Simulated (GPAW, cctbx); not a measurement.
# Reading charge transfer from structure factors

Sc2C, P-3m1 (no. 164), a = 3.3268 Å, b = 3.3268 Å, c = 5.6633 Å, α = 90.00°, β = 90.00°, γ = 120.00°.

| atom | mult. | x | y | z |
| --- | --- | --- | --- | --- |
| Sc1 | 2 | 1/3 | 2/3 | 0.2158 |
| C1 | 1 | 0 | 0 | 0 |

The structure was built from the CdI2 structure type, with a starting volume within about 10 % of a database entry's, and then relaxed; it need not be the stable form.

Absolute values of the static structure factors of the conventional cell from DFT (PBE, GPAW) against free spherical atoms, in electrons:

| hkl | d (Å) | free atoms | crystal |
| --- | --- | --- | --- |
| 001 | 5.663 | 13.29 | 13.74 |
| 100 | 2.881 | 11.95 | 11.52 |
| 002 | 2.832 | 24.84 | 24.32 |
| 101 | 2.568 | 25.43 | 25.14 |
| 1 0 -1 | 2.568 | 26.20 | 26.45 |
| 102 | 2.019 | 5.58 | 5.73 |
| 1 0 -2 | 2.019 | 25.44 | 25.46 |
| 003 | 1.888 | 13.18 | 13.12 |
| 110 | 1.663 | 27.32 | 27.27 |
| 111 | 1.596 | 7.56 | 7.46 |

**Question.** Which way does charge move, and which reflections show it best?

Project each element's phase sum on the total phase. |F| rises if density moves to atoms that scatter in phase and falls if it moves to atoms that scatter against it; the rule is for low angles, since changes of shape take over beyond. Where all elements are in phase the terms compete, and the compactness of the donor's and the acceptor's density matters too.

| hkl | Sc in phase | C in phase | change (e) | (%) |
| --- | --- | --- | --- | --- |
| 001 | +0.4 | +1.0 | +0.45 | +3.4 |
| 100 | +1.0 | -1.0 | -0.43 | -3.6 |
| 002 | +1.8 | -1.0 | -0.51 | -2.1 |
| 101 | +1.9 | -1.0 | -0.29 | -1.2 |
| 1 0 -1 | +1.5 | +1.0 | +0.25 | +1.0 |
| 102 | +0.2 | +1.0 | +0.15 | +2.7 |
| 1 0 -2 | +1.6 | +1.0 | +0.02 | +0.1 |
| 003 | +1.2 | -1.0 | -0.06 | -0.4 |

Low-angle reflections that set elements apart and change by more than 0.05 e: 001, 100, 002, 101, 102 and 003. The signs fit a gain of density on C and a loss on Sc. The best witness is 100, -3.6 %, where C enters with -1.0. The real-space density agrees: Voronoi charges Sc +0.31, C -0.62 e. The shortest bond, Sc–C, has Δρ = +0.07 e/Å³ at its midpoint, low for a shared bond; with the charge transfer this is a polar contact.

Measured cost of the runs behind these results (Sc2C), on shared hosts:

| program | run | level | atoms | k-mesh | cutoff | hardware | wall time |
| --- | --- | --- | --- | --- | --- | --- | --- |
| GPAW | relaxation | PBE | 3 | 7×7×4 | 670 eV | 4 MPI ranks of Arm Neoverse V1 | 71 s |
| GPAW | SCF and density | PBE | 3 | 8×8×4 | 550 eV | 4 MPI ranks of Arm Neoverse V1 | 11 s |
| cctbx | structure factors | – | – | – | – | 1 thread of Arm Neoverse V1 | 0.29 s |

Each time is that of one step. Some steps read the files of earlier runs, which need not all be listed here.
